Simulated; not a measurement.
# (C≡C)4 chain with direct metal-carbon ends, between Au (111) faces with adatoms

Aim: how well does this molecule conduct, and through which levels?

Main program and level: unnamed code; DFT PBE, plane waves, PAW; relaxation of a junction, electrodes held but for their tips, in the first sound run; inputs show where later runs differ.

### Step 1. The starting structure

The cell holds 55 atoms: 47 Au and 8 C. Cell: a = 8.825 Å, b = 8.825 Å, c = 27.586 Å, α = 90.0°, β = 90.0°, γ = 60.0°. Electrodes: Au (111) 3x3 face with an adatom; the apex atoms were set 13.512 Å apart; the free molecule is C#CC#CC#CC#C. Regions: lower lead, 28 atoms (28 Au); bridge, 8 atoms (8 C); upper lead, 19 atoms (19 Au). The structure is stacked along c, and the current runs across the ab planes.

### Step 2. Relaxing the junction

The bridge and the electrodes' tips relax, while 45 atoms stay at the lead's spacing, so that the ends still repeat as a lead.

input.yaml reads:

```yaml
crystal:
  lattice:
    - [8.8246926292, 0.0, 0.0]
    - [4.4123463146, 7.6424079975, 0.0]
    - [0.0, 0.0, 27.5860255885]
  atoms:
    - { symbol: Au, position: [0.833333333, 0.833333333, 0.0] }
    - { symbol: Au, position: [0.833333333, 0.166666667, 0.0] }
    - { symbol: Au, position: [0.833333333, 0.5, 0.0] }
    - { symbol: Au, position: [0.166666667, 0.833333333, 0.0] }
    - { symbol: Au, position: [0.166666667, 0.166666667, 0.0] }
    - { symbol: Au, position: [0.166666667, 0.5, 0.0] }
    - { symbol: Au, position: [0.5, 0.833333333, 0.0] }
    - { symbol: Au, position: [0.5, 0.166666667, 0.0] }
    - { symbol: Au, position: [0.5, 0.5, 0.0] }
    - { symbol: Au, position: [0.944444444, 0.944444444, 0.087064993] }
    - { symbol: Au, position: [0.944444444, 0.277777778, 0.087064993] }
    - { symbol: Au, position: [0.944444444, 0.611111111, 0.087064993] }
    - { symbol: Au, position: [0.277777778, 0.944444444, 0.087064993] }
    - { symbol: Au, position: [0.277777778, 0.277777778, 0.087064993] }
    - { symbol: Au, position: [0.277777778, 0.611111111, 0.087064993] }
    - { symbol: Au, position: [0.611111111, 0.944444444, 0.087064993] }
    - { symbol: Au, position: [0.611111111, 0.277777778, 0.087064993] }
    - { symbol: Au, position: [0.611111111, 0.611111111, 0.087064993] }
    - { symbol: Au, position: [0.055555556, 0.055555556, 0.174129986] }
    - { symbol: Au, position: [0.055555556, 0.388888889, 0.174129986] }
    - { symbol: Au, position: [0.055555556, 0.722222222, 0.174129986] }
    - { symbol: Au, position: [0.388888889, 0.055555556, 0.174129986] }
    - { symbol: Au, position: [0.388888889, 0.388888889, 0.174129986] }
    - { symbol: Au, position: [0.388888889, 0.722222222, 0.174129986] }
    - { symbol: Au, position: [0.722222222, 0.055555556, 0.174129986] }
    - { symbol: Au, position: [0.722222222, 0.388888889, 0.174129986] }
    - { symbol: Au, position: [0.722222222, 0.722222222, 0.174129986] }
    - { symbol: Au, position: [0.5, 0.5, 0.255100429] }
    - { symbol: C, position: [0.500002392, 0.500000012, 0.329261166] }
    - { symbol: C, position: [0.500003613, 0.500000019, 0.372762469] }
    - { symbol: C, position: [0.500004753, 0.500000003, 0.428588036] }
    - { symbol: C, position: [0.500005133, 0.499999987, 0.472089705] }
    - { symbol: C, position: [0.50000491, 0.49999999, 0.527910293] }
    - { symbol: C, position: [0.500004299, 0.499999971, 0.571411964] }
    - { symbol: C, position: [0.5000031, 0.499999961, 0.627237532] }
    - { symbol: C, position: [0.500001994, 0.499999982, 0.670738834] }
    - { symbol: Au, position: [0.5, 0.5, 0.744899571] }
    - { symbol: Au, position: [0.277777778, 0.277777778, 0.825870014] }
    - { symbol: Au, position: [0.277777778, 0.611111111, 0.825870014] }
    - { symbol: Au, position: [0.277777778, 0.944444444, 0.825870014] }
    - { symbol: Au, position: [0.611111111, 0.277777778, 0.825870014] }
    - { symbol: Au, position: [0.611111111, 0.611111111, 0.825870014] }
    - { symbol: Au, position: [0.611111111, 0.944444444, 0.825870014] }
    - { symbol: Au, position: [0.944444444, 0.277777778, 0.825870014] }
    - { symbol: Au, position: [0.944444444, 0.611111111, 0.825870014] }
    - { symbol: Au, position: [0.944444444, 0.944444444, 0.825870014] }
    - { symbol: Au, position: [0.388888889, 0.388888889, 0.912935007] }
    - { symbol: Au, position: [0.388888889, 0.722222222, 0.912935007] }
    - { symbol: Au, position: [0.388888889, 0.055555556, 0.912935007] }
    - { symbol: Au, position: [0.722222222, 0.388888889, 0.912935007] }
    - { symbol: Au, position: [0.722222222, 0.722222222, 0.912935007] }
    - { symbol: Au, position: [0.722222222, 0.055555556, 0.912935007] }
    - { symbol: Au, position: [0.055555556, 0.388888889, 0.912935007] }
    - { symbol: Au, position: [0.055555556, 0.722222222, 0.912935007] }
    - { symbol: Au, position: [0.055555556, 0.055555556, 0.912935007] }
kpoints:
  mp_grid: { grid: [2, 2, 1] }
scf:
  occupations: { method: fermi_dirac, width: 0.1 }
hamiltonian:
  xc: pbe
relax:
  constraints:
    - { sites: [0, 1, 2, 3, 4, 5, 6, 7, 8, 9, 10, 11, 12, 13, 14, 15, 16, 17, 18, 19, 20, 21, 22, 23, 24, 25, 26, 37, 38, 39, 40, 41, 42, 43, 44, 45, 46, 47, 48, 49, 50, 51, 52, 53, 54] }
  f_tol: 0.05
  max_steps: 35
```

Run with:

```bash
$ dft run input.yaml --threads 4 --pin off --max-ram 16384MiB --backend cpu --events-out ev --progress --plain --runs-dir out
```

Numbers of over 12 decimals in the logs are rounded to 6 here.

What it wrote:

```text
Warning: the atoms were moved onto the symmetric positions of the space group found under crystal.symmetry.tolerance 1.0e-5 (fractional; no operation is sought that the atoms, as they stand in a round, miss by more than twice it, and no atom is moved by as much as it), and the run uses the moved positions. Before a round's move an operation carried an atom to 8.08e-5 Å from where it should land, the largest such dist [...]
Engine: dft, aarch64-unknown-linux-gnu
Pseudopotentials: kind: paw
Pseudopotential: Au, paw, valence charge 19, recommended cutoff 420 eV (normal), Au.paw
Pseudopotential: C, paw, valence charge 4, recommended cutoff 420 eV (normal), C.paw
Functional definition: PBE
  parameter kappa = 0.804
  parameter beta = 0.066725
  exchange = pbe_x(kappa = kappa, mu = beta*pi^2/3)
  correlation = pbe_c(beta = beta)
Crystal: 55 atoms, lattice volume = 1860.454 Å³
Basis set: ecut = 420 eV, 36399 PW (Γ), exchange–correlation on 120×120×384 points (8 copies of the dense FFT grid, shifted against one another)
Bands: 555, of which v1, the nominal top of the filled ones, is band 463 counted from 1 (462 counted from 0)
Symmetry: 12 space group operations
Space group: P-3m1 (ITA 164), of the structure as read, at distance tolerance 1.2e-4 Å
k-points: 2 of 4
Non-local potential: Au, projectors of the file, l = 0: 3, l = 1: 2, l = 2: 2, l = 3: 1
Non-local potential: C, projectors of the file, l = 0: 2, l = 1: 2, l = 2: 1
PAW form: soft (Blöchl's): semilocal exchange-correlation on the pseudo side does not see the compensation charge
PAW one-centre angular grid: Au, 590 points (default); XC on 64 Gauss nodes
PAW one-centre angular grid: C, 110 points (default); XC on 64 Gauss nodes
Initial density: superposition of atomic densities (neutral atoms: chi_scale 0, normalization atom), corrected by the library's trained network
Initial wavefunctions: pseudopotential atomic-orbital guess
Functional: x = pbe(κ = 0.804, μ = 0.219515), c = pbe(β = 0.066725)
SCF iter   1: F=—  HF=-620006.975661 eV  |F-HF|=—  |Δ(HF+E_count)|=         —  Δρ=4.56e-3  dr2=8.22e0  ethr=1.77e-3  ⟨swp⟩=6.5  Hψ=4227  notcnv=0  defer=47
preconditioner: auto → LDOS  [metal: Δε(μ)=0.041 eV  Ē_g=8.703 eV  σ=0.100 eV  W_gap=0.10  n_scr=446 (ndim 8)  ℏωp=20.2 eV  f_vac=0.463  D(μ)=35.43/eV (n_scr^D=214)  β→1.0]
SCF iter   2: F=—  HF=-620006.948631 eV  |F-HF|=—  |Δ(HF+E_count)|=   2.70e-2  Δρ=1.25e-2  dr2=3.69e1  ethr=8.88e-4  ⟨swp⟩=2.0  Hψ=1359  notcnv=0  defer=117  recentre
SCF iter   3: F=—  HF=-620006.665947 eV  |F-HF|=—  |Δ(HF+E_count)|=   2.83e-1  Δρ=3.27e-3  dr2=4.13e0  ethr=8.88e-4  ⟨swp⟩=2.0  Hψ=1311  notcnv=0  defer=112
SCF iter   4: F=—  HF=-620006.449280 eV  |F-HF|=—  |Δ(HF+E_count)|=   2.17e-1  Δρ=2.35e-3  dr2=2.35e0  ethr=4.46e-4  ⟨swp⟩=1.0  Hψ=1278  notcnv=0  defer=114
SCF iter   5: F=—  HF=-620006.227196 eV  |F-HF|=—  |Δ(HF+E_count)|=   2.22e-1  Δρ=1.39e-3  dr2=5.48e-1  ethr=2.54e-4  ⟨swp⟩=2.0  Hψ=1048  notcnv=0  defer=114
SCF iter   6: F=—  HF=-620006.182194 eV  |F-HF|=—  |Δ(HF+E_count)|=   4.50e-2  Δρ=7.90e-4  dr2=1.48e-1  ethr=5.93e-5  ⟨swp⟩=1.0  Hψ=1278  notcnv=0  defer=117
SCF iter   7: F=—  HF=-620006.166916 eV  |F-HF|=—  |Δ(HF+E_count)|=   1.53e-2  Δρ=2.78e-4  dr2=2.61e-3  ethr=1.60e-5  ⟨swp⟩=2.0  Hψ=1530  notcnv=0  defer=117
SCF iter   8: F=—  HF=-620006.169632 eV  |F-HF|=—  |Δ(HF+E_count)|=   2.72e-3  Δρ=1.38e-4  dr2=2.42e-3  ethr=2.82e-7  ⟨swp⟩=2.0  Hψ=1826  notcnv=0  defer=114
SCF iter   9: F=—  HF=-620006.169518 eV  |F-HF|=—  |Δ(HF+E_count)|=   1.14e-4  Δρ=7.26e-5  dr2=9.74e-4  ethr=2.62e-7  ⟨swp⟩=2.0  Hψ=1517  notcnv=0  defer=114
SCF iter  10: F=—  HF=-620006.169444 eV  |F-HF|=—  |Δ(HF+E_count)|=   7.40e-5  Δρ=2.18e-5  dr2=9.50e-5  ethr=1.05e-7  ⟨swp⟩=2.0  Hψ=1525  notcnv=0  defer=114
SCF iter  11: F=-620006.169426 eV  HF=-620006.169440 eV  |F-HF|=1.38e-5  |Δ(HF+E_count)|=   3.97e-6  Δρ=1.01e-5  dr2=1.45e-5  ethr=6.76e-9  ⟨swp⟩=3.0  Hψ=2560  notcnv=0
SCF 1 converged in 11 iterations: F = -620006.169426 eV  dr2 = 1.45e-5
  greatest PAW one-centre occupation: 1.000 electrons in one spin orbital (limit 2), on the Au atom at site 41 (counted from 0), in its partial waves of l = 0
relax step   1: F+E_penalty+E_count = -620006.16942602 eV  Δ(F+E_penalty+E_count) = +0.000e0 eV  max|allowed force component| = 8.377e0 eV/Å  Δτ_max = 0.0000 Å  (11 SCF iters, dr2 threshold 6.25e-5 eV, accepted)
Initial density: handed on by an earlier stage of this run
Initial wavefunctions: those handed on with the density
iter 1 solved again at ethr=1.64e-3 eV; its pass at ethr=3.10e-3 eV (dr2=1.52e1 eV) is discarded
SCF iter   1: F=—  HF=-620008.758306 eV  |F-HF|=—  |Δ(HF+E_count)|=         —  Δρ=1.47e-2  dr2=1.51e1  ethr=1.64e-3  ⟨swp⟩=1.0  Hψ=4406  notcnv=0  defer=37
preconditioner: auto → LDOS  [metal: Δε(μ)=0.024 eV  Ē_g=8.939 eV  σ=0.100 eV  W_gap=0.06  n_scr=446 (ndim 8)  ℏωp=20.2 eV  f_vac=0.462  D(μ)=37.78/eV (n_scr^D=226)  β→1.0]
SCF iter   2: F=—  HF=-620007.842176 eV  |F-HF|=—  |Δ(HF+E_count)|=   9.16e-1  Δρ=4.95e-3  dr2=9.10e-1  ethr=1.63e-3  ⟨swp⟩=2.0  Hψ=1574  notcnv=0  defer=37
SCF iter   3: F=—  HF=-620007.852871 eV  |F-HF|=—  |Δ(HF+E_count)|=   1.07e-2  Δρ=2.46e-3  dr2=1.58e-1  ethr=9.84e-5  ⟨swp⟩=3.0  Hψ=1878  notcnv=0  defer=105
SCF iter   4: F=—  HF=-620007.820291 eV  |F-HF|=—  |Δ(HF+E_count)|=   3.26e-2  Δρ=5.19e-4  dr2=1.40e-2  ethr=1.70e-5  ⟨swp⟩=3.0  Hψ=2089  notcnv=0  defer=105
SCF iter   5: F=—  HF=-620007.825172 eV  |F-HF|=—  |Δ(HF+E_count)|=   4.88e-3  Δρ=1.14e-4  dr2=9.44e-4  ethr=1.52e-6  ⟨swp⟩=2.0  Hψ=1592  notcnv=0  defer=104
SCF iter   6: F=—  HF=-620007.825129 eV  |F-HF|=—  |Δ(HF+E_count)|=   4.25e-5  Δρ=5.40e-5  dr2=2.27e-4  ethr=1.02e-7  ⟨swp⟩=2.0  Hψ=1532  notcnv=0  defer=104
SCF iter   7: F=-620007.825088 eV  HF=-620007.825106 eV  |F-HF|=1.74e-5  |Δ(HF+E_count)|=   2.33e-5  Δρ=2.08e-5  dr2=2.18e-5  ethr=1.08e-8  ⟨swp⟩=3.0  Hψ=4120  notcnv=0
SCF 2 converged in 7 iterations: F = -620007.825088 eV  dr2 = 2.18e-5
  greatest PAW one-centre occupation: 1.000 electrons in one spin orbital (limit 2), on the Au atom at site 25 (counted from 0), in its partial waves of l = 0
relax step   2: F+E_penalty+E_count = -620007.82508846 eV  Δ(F+E_penalty+E_count) = -1.656e0 eV  max|allowed force component| = 4.194e0 eV/Å  Δτ_max = 0.1466 Å  (7 SCF iters, dr2 threshold 1.00e-4 eV, accepted)
SCF iter   1: F=—  HF=-620009.475639 eV  |F-HF|=—  |Δ(HF+E_count)|=         —  Δρ=1.60e-2  dr2=4.15e1  ethr=1.89e-3  ⟨swp⟩=4.0  Hψ=2648  notcnv=0  defer=94
[...]
SCF converged after 3 iterations
Free energy (F): -620008.237023 eV
Harris-Foulkes:  -620008.237023 eV  (|F-HF|=1.78e-8)
Internal energy: -620007.148311 eV  (E = F + TS)
E sigma→0 (E₀):  -620007.692667 eV
Entropy (-TS):   -1.088712 eV (-19.795 meV/atom)
Fermi energy:    6.016481 eV
--- Per-component energies (eV) ---
  E_band       = -22469.583343
  E_kinetic    = 29069.814125
  E_local      = -1427554.100071  (includes V_loc(G=0)·N_el)
  E_nonlocal   = 3717.877918
  E_hartree    = 701347.849188
  E_xc         = -11051.287301
  E_vxc        = -13342.363419  (∫ρ·V_xc dr)
  E_paw        = -457013.690478  (= ΣΔE_a)
  E_vpaw       = -17056.471459  (= ΣTr[D̂ρ^β])
  E_aug_tail   = 0.065567  (compensation charges beyond the density's cutoff)
  E_ewald      = 541476.322740
  E_smearing   = -1.088712  (= −TS)
  E_closure    = -0.000000  (closes the sum)
  Σ components = -620008.237023   (vs F -620008.237023, Δ=0.00e0)
--- Forces (eV/Å), atoms counted from 1 ---
  atom   1  Au    -0.00000000    -0.00000000    -0.01238546
  atom   2  Au     0.00503223    -0.00871608    -0.00000000
  atom   3  Au     0.01006446     0.00000000    -0.00000000
  atom   4  Au    -0.00503223     0.00871608    -0.00000000
  atom   5  Au    -0.00000000     0.00000000     0.01238546
  atom   6  Au    -0.01006446     0.00000000    -0.00000000
  atom   7  Au     0.00503223     0.00871608     0.00000000
  atom   8  Au    -0.00503223    -0.00871608     0.00000000
  atom   9  Au     0.00000000     0.00000000     0.00000000
  atom  10  Au    -0.01320628    -0.00762465    -0.22127981
  atom  11  Au    -0.05430281     0.03135174    -0.17891234
  atom  12  Au     0.00000000     0.01524930    -0.22127981
  atom  13  Au    -0.00000000    -0.06270348    -0.17891234
  atom  14  Au     0.05430281     0.03135174    -0.17891234
  atom  15  Au    -0.00444829     0.00256822    -0.32856395
  atom  16  Au     0.01320628    -0.00762465    -0.22127981
  atom  17  Au    -0.00000000    -0.00513644    -0.32856395
  atom  18  Au     0.00444829     0.00256822    -0.32856395
  atom  19  Au     0.00094440     0.00054525     0.10182418
  atom  20  Au     0.00000000    -0.00109050     0.10182418
  atom  21  Au    -0.05758264     0.03324535     0.14061363
  atom  22  Au    -0.00094440     0.00054525     0.10182418
  atom  23  Au     0.12111015     0.06992298     0.54768411
  atom  24  Au    -0.00000000    -0.13984595     0.54768411
  atom  25  Au    -0.00000000    -0.06649071     0.14061363
  atom  26  Au    -0.12111015     0.06992298     0.54768411
  atom  27  Au     0.05758264     0.03324535     0.14061363
  atom  28  Au     0.00000000     0.00000000     0.01303733
  atom  29  C     -0.00000000    -0.00000000    -0.01361580
  atom  30  C      0.00000000    -0.00000000     0.00163103
  atom  31  C     -0.00000000     0.00000000     0.03743716
  atom  32  C     -0.00000000     0.00000000    -0.03574457
  atom  33  C     -0.00000000    -0.00000000     0.03574457
  atom  34  C     -0.00000000    -0.00000000    -0.03743716
  atom  35  C      0.00000000     0.00000000    -0.00163103
  atom  36  C     -0.00000000     0.00000000     0.01361580
  atom  37  Au     0.00000000    -0.00000000    -0.01303733
  atom  38  Au    -0.05758264    -0.03324535    -0.14061363
  atom  39  Au     0.12111015    -0.06992298    -0.54768411
  atom  40  Au    -0.00000000     0.06649071    -0.14061363
[...]
atom  44  Au     0.05758264    -0.03324535    -0.14061363
  atom  45  Au    -0.00000000     0.00109050    -0.10182418
  atom  46  Au    -0.00094440    -0.00054525    -0.10182418
  atom  47  Au    -0.00444829    -0.00256822     0.32856395
  atom  48  Au    -0.00000000     0.00513644     0.32856395
  atom  49  Au    -0.01320628     0.00762465     0.22127981
  atom  50  Au     0.00444829    -0.00256822     0.32856395
  atom  51  Au    -0.05430281    -0.03135174     0.17891234
  atom  52  Au     0.00000000     0.06270348     0.17891234
  atom  53  Au    -0.00000000    -0.01524930     0.22127981
  atom  54  Au     0.05430281    -0.03135174     0.17891234
  atom  55  Au     0.01320628     0.00762465     0.22127981
  max |Σ_I F_I| component: 8.05e-16 eV/Å
--- Relaxed structure (7 steps of the walk, 7 accepted, 0 SCFs on fresh bases) ---
  F+E_penalty+E_count = -620008.23702283 eV   max|allowed force component| = 3.744e-2 eV/Å
  atoms:
    - { symbol: Au, position: [0.833333, 0.833333, -2.6367796833554995e-17] }
    - { symbol: Au, position: [0.833333333, 0.166667, -2.6367796833554995e-17] }
    - { symbol: Au, position: [0.833333, 0.500000, -2.6367796833554995e-17] }
    - { symbol: Au, position: [0.166666667, 0.833333, -2.6367796833554995e-17] }
    - { symbol: Au, position: [0.166667, 0.166667, -2.6367796833554995e-17] }
    - { symbol: Au, position: [0.166667, 0.500000, -2.6367796833554995e-17] }
    - { symbol: Au, position: [0.500000, 0.833333, -2.6367796833554995e-17] }
    - { symbol: Au, position: [0.500000, 0.166667, -2.6367796833554995e-17] }
    - { symbol: Au, position: [0.5, 0.500000, -2.6367796833554995e-17] }
    - { symbol: Au, position: [0.944444, 0.944444, 0.087065] }
    - { symbol: Au, position: [0.944444, 0.277778, 0.087065] }
    - { symbol: Au, position: [0.944444, 0.611111, 0.087065] }
    - { symbol: Au, position: [0.277778, 0.944444, 0.087065] }
    - { symbol: Au, position: [0.277777778, 0.277778, 0.087065] }
    - { symbol: Au, position: [0.277778, 0.611111111, 0.087065] }
    - { symbol: Au, position: [0.611111, 0.944444, 0.087065] }
    - { symbol: Au, position: [0.611111111, 0.277778, 0.087065] }
    - { symbol: Au, position: [0.611111, 0.611111111, 0.087065] }
    - { symbol: Au, position: [0.055556, 0.055556, 0.174130] }
    - { symbol: Au, position: [0.055556, 0.388889, 0.174130] }
    - { symbol: Au, position: [0.055556, 0.722222222, 0.174130] }
    - { symbol: Au, position: [0.388889, 0.055556, 0.174130] }
    - { symbol: Au, position: [0.388889, 0.388889, 0.174130] }
    - { symbol: Au, position: [0.388888889, 0.722222222, 0.174130] }
    - { symbol: Au, position: [0.722222, 0.055556, 0.174130] }
    - { symbol: Au, position: [0.722222222, 0.388889, 0.174130] }
    - { symbol: Au, position: [0.722222, 0.722222222, 0.174130] }
    - { symbol: Au, position: [0.5, 0.500000, 0.262703] }
    - { symbol: C, position: [0.5, 0.500000, 0.335320] }
    - { symbol: C, position: [0.5, 0.500000, 0.381080] }
    - { symbol: C, position: [0.5, 0.500000, 0.429933] }
    - { symbol: C, position: [0.5, 0.500000, 0.475735] }
    - { symbol: C, position: [0.5, 0.500000, 0.524265] }
    - { symbol: C, position: [0.5, 0.500000, 0.570067] }
    - { symbol: C, position: [0.500000, 0.500000, 0.618920] }
    - { symbol: C, position: [0.5, 0.500000, 0.664680] }
    - { symbol: Au, position: [0.5, 0.500000, 0.737297] }
    - { symbol: Au, position: [0.277777778, 0.277778, 0.825870] }
    - { symbol: Au, position: [0.277778, 0.611111111, 0.825870] }
    - { symbol: Au, position: [0.277778, 0.944444, 0.825870] }
    - { symbol: Au, position: [0.611111111, 0.277778, 0.825870] }
    - { symbol: Au, position: [0.611111, 0.611111111, 0.825870] }
    - { symbol: Au, position: [0.611111, 0.944444, 0.825870] }
    - { symbol: Au, position: [0.944444, 0.277778, 0.825870] }
    - { symbol: Au, position: [0.944444, 0.611111, 0.825870] }
    - { symbol: Au, position: [0.944444, 0.944444, 0.825870] }
    - { symbol: Au, position: [0.388889, 0.388889, 0.912935] }
    - { symbol: Au, position: [0.388888889, 0.722222222, 0.912935] }
    - { symbol: Au, position: [0.388889, 0.055556, 0.912935] }
    - { symbol: Au, position: [0.722222222, 0.388889, 0.912935] }
    - { symbol: Au, position: [0.722222, 0.722222222, 0.912935] }
    - { symbol: Au, position: [0.722222, 0.055556, 0.912935] }
    - { symbol: Au, position: [0.055556, 0.388889, 0.912935] }
    - { symbol: Au, position: [0.055556, 0.722222222, 0.912935] }
    - { symbol: Au, position: [0.055556, 0.055556, 0.912935] }
```

Run time: 5.2 min. Hardware: 4 threads of Arm Neoverse V1, shared host; peak memory 7.3 GiB.

Relaxation path:

| step | energy less that of the first step (eV) | largest force component (eV/Å) |
| --- | --- | --- |
| 1 | 0.0000 | 8.3773 |
| 2 | -1.6557 | 4.1943 |
| 3 | -1.8295 | 2.7199 |
| 4 | -2.0309 | 0.6021 |
| 5 | -2.0664 | 0.2395 |
| 6 | -2.0676 | 0.0355 |
| 7 | -2.0676 | 0.0374 |

Forces are held to the 12 operations that the run works with; a distortion that breaks them can't arise in this run.

The atoms that moved most (Å):

| atom | dx | dy | dz | length |
| --- | --- | --- | --- | --- |
| C35 | 0.000 | 0.000 | -0.229 | 0.229 |
| C30 | 0.000 | 0.000 | 0.229 | 0.229 |
| Au37 | 0.000 | 0.000 | -0.210 | 0.210 |
| Au28 | 0.000 | 0.000 | 0.210 | 0.210 |
| C29 | 0.000 | 0.000 | 0.167 | 0.167 |
| C36 | 0.000 | 0.000 | -0.167 | 0.167 |
| C32 | 0.000 | 0.000 | 0.101 | 0.101 |
| C33 | 0.000 | 0.000 | -0.101 | 0.101 |

This step gave:

```yaml
energy_at_zero_smearing: -620007.6927 eV
```

The largest force component on a free atom ends at 0.037 eV/Å, under the limit of 0.05. The apex atoms end 13.09 Å apart, and their nearest bridge atoms lie at 2.00 Å (Au–C) and 2.00 Å (Au–C).

[end of part 1 of 3]

[Logs are printed without paths, hosts, clocks, repeated set-up lines and the standing remarks that a program may print on its own settings, such as how far it seeks lower states.]

[Hosts, paths, dates, database ids (printed as entryN), source tags and the programs' standing remarks are cut or masked in the printed files.]
